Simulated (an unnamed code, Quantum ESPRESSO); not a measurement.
**AgB (Pm-3m): faulty phonon inputs**

What do faulty inputs do to a phonon run on AgB (Pm-3m)?

Calculated with Quantum ESPRESSO 7.5; DFT LDA, scalar-relativistic, plane waves, PseudoDojo norm-conserving pseudopotentials.

This is a report of a sequence of runs, with most program output left out.

The structure was built from a prototype and need not be the compound's stable phase.

## (1) Set-up

The structure is cubic, space group Pm-3m (No. 221). Conventional cell: a = 2.832 Å, b = 2.832 Å, c = 2.832 Å, α = 90.00°, β = 90.00°, γ = 90.00°. Nearest to B lie 8 Ag at 2.45 Å. Nearest to Ag lie 8 B at 2.45 Å. Farther neighbours are not listed.

## (2) Self-consistent run for the response

The response is built on this ground state, so it is converged far tighter than an energy would need. Occupations are smeared.

The input, scf.in:

```
&CONTROL
  calculation = 'scf'
  prefix      = 'x'
  outdir      = './tmp'
  pseudo_dir  = './pseudo'
  tprnfor     = .true.
  tstress     = .true.
/
&SYSTEM
  ibrav       = 0
  nat         = 2
  ntyp        = 2
  ecutwfc     = 86.0
  occupations = 'smearing'
  smearing    = 'mv'
  degauss     = 0.02
/
&ELECTRONS
  conv_thr         = 1.0d-12
  mixing_beta      = 0.7
  electron_maxstep = 100
/
ATOMIC_SPECIES
 B      10.8100  B.upf
 Ag    107.8682  Ag.upf
CELL_PARAMETERS angstrom
     2.832250810    0.000000000    0.000000000
     0.000000000    2.832250810    0.000000000
     0.000000000    0.000000000    2.832250810
ATOMIC_POSITIONS crystal
 B      0.500000000   0.500000000   0.500000000
 Ag     0.000000000   0.000000000   0.000000000
K_POINTS automatic
 12 12 12 0 0 0
```

On the command line:

```sh
> OMP_NUM_THREADS=1 mpirun -n 4 pw.x -nk 4 -in scf.in > scf.out
```

It took 8.9 s on 4 MPI ranks of Intel Xeon Platinum 8488C (Sapphire Rapids), shared host.

Read from the output:

* volume per atom: 11.36 Å³
* pressure: 0.3960 GPa
* gap on the k-mesh: 0 eV

The cell stands at 0.40 GPa, so the frequencies below are those of a cell under stress.

## (3) Linear response at Γ

At q = 0 one unit cell holds all displacements; symmetry groups them into irreducible representations that are solved one by one. With smeared occupations no response to a homogeneous field can be asked.

The input, ph.in:

```
phonons
&INPUTPH
  prefix       = 'x'
  outdir       = './tmp'
  fildyn       = 'g.dyn'
  tr2_ph       = 1.0d-18
  alpha_mix(1) = 0.4
  nmix_ph      = 8
/
0.000000000 0.000000000 0.000000000
```

On the command line:

```sh
> OMP_NUM_THREADS=1 mpirun -n 4 ph.x -nk 4 -in ph.in > ph.out
```

Run time: 84 s. Hardware: 4 MPI ranks.

Read from the output:

* largest acoustic frequency at the zone centre before the sum rule: 1.67 cm⁻¹
* highest optical zone-centre mode (no LO-TO term): 178.7 cm⁻¹
* lowest optical zone-centre mode: 178.7 cm⁻¹

The acoustic modes at Γ come out as far as 1.7 cm⁻¹ from zero, where they should vanish, a small numerical error.

## (4) Self-consistent run for the response: an atom off its rest

A fault is put into the input on purpose.

scf.in, as its differences from that of step 2:

```diff
@@ -18,5 +18,5 @@
 &ELECTRONS
-  conv_thr         = 1.0d-12
+  conv_thr         = 1.0d-10
   mixing_beta      = 0.7
-  electron_maxstep = 100
+  electron_maxstep = 60
 /
@@ -30,3 +30,3 @@
 ATOMIC_POSITIONS crystal
- B      0.500000000   0.500000000   0.500000000
+ B      0.552961411   0.517653804   0.500000000
  Ag     0.000000000   0.000000000   0.000000000
```

On the command line:

```sh
> OMP_NUM_THREADS=1 mpirun -n 4 pw.x -nk 4 -in scf.in > scf.out
```

Elapsed: 37 s, on 4 MPI ranks; 2.4 min of CPU time.

The run ended normally, but on settings that are not sound.

The fault: an atom off its rest; the pressure is 1.564 GPa against 0.3960 GPa in the sound run.

Away from a minimum forces act and symmetry drops; the atoms have to be relaxed first.

## (5) Linear response at Γ: an atom off its rest

The response is run on the faulty ground state of the step before.

It starts from a fresh copy of the ground state of step 4.

The input, ph.in:

```
phonons
&INPUTPH
  prefix       = 'x'
  outdir       = './tmp'
  fildyn       = 'b.dyn'
  tr2_ph       = 1.0d-18
  alpha_mix(1) = 0.4
  nmix_ph      = 8
  niter_ph     = 50
/
0.000000000 0.000000000 0.000000000
```

On the command line:

```sh
> OMP_NUM_THREADS=1 mpirun -n 4 ph.x -nk 4 -in ph.in > ph.out
```

Elapsed: 4 min, on 4 MPI ranks.

The run was cut off at its time limit.

The fault: an atom off its rest.

Away from a minimum forces act and symmetry drops; the atoms have to be relaxed first.

## (6) Outcome

| Quantity | Value |
| --- | --- |
| An atom off its rest (pw.x) | ran to the end; the pressure is 1.564 GPa against 0.3960 GPa in the sound run |
| An atom off its rest (ph.x) | cut off at the time limit |

What this shows: With an atom off its rest the run met its time limit without a result.

[Host names and launcher messages were left out of these logs when they were recorded.]

[Logs are printed without paths, hosts, clocks, repeated set-up lines and the standing remarks that a program may print on its own settings, such as how far it seeks lower states.]

[Hosts, paths, dates, database ids (printed as entryN), source tags and the programs' standing remarks are cut or masked in the printed files.]
